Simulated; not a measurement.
# Calculated records

## A ladder of settings on (4,4) carbon nanotube in a second wall (155 atoms)

The cell holds 155 atoms: 155 C. Cell: a = 21.124 Å, b = 21.186 Å, c = 7.380 Å, α = 90.0°, β = 90.0°, γ = 90.0°. It derives from C (graphene). graphene sheet (a = 2.46 A) rolled into an (4,4) tube of diameter 5.43 A inside an (9, 9) tube, 3 periods, 9 A of vacuum, one C removed; then minimised and run for 3 ps at 600 K (NVT) with a classical potential, last frame taken. Regions: inner wall, 48 atoms (48 C); outer wall, 107 atoms (107 C). Vacuum lies along a and b. The structure's axis is c.

| Property | Result |
| --- | --- |
| method | Kohn-Sham DFT, PBE+D4, PAW (set soft_2), plane waves (and 1 further level or step) |
| program | unnamed code |
| settings of one run | cutoff 420 eV, 1×1×2 k-mesh, Fermi-Dirac occupations, smearing width 0.05 eV, threads 8, repeats 1×1×1 |
| cost | 6 runs, 12 min in all on 8 threads of Intel Xeon Platinum 8375C at 2.90GHz (Ice Lake), shared host (the runs of this entry) |
| notes | The program’s warnings: xc potential rough in thin density. |
| free energy per atom | -250.8088 eV/atom |
| r.m.s. force component | 1.54 eV/Å |
| wall time of the 5 DFT runs | 12 min |

Tightening the reference moves its forces by 0.052 % with a cutoff of 600 eV and 3.5 % with the k-mesh 1×1×3, so it isn't converged in k-sampling. Of the other numerical variants, Γ point alone (10.0 %) lies over 1 %. The change to functional PBEsol+D4 moves the forces by 25 meV/Å r.m.s. (1.6 %).

[Hosts, paths, dates, database ids (printed as entryN), source tags and the programs' standing remarks are cut or masked in the printed files.]
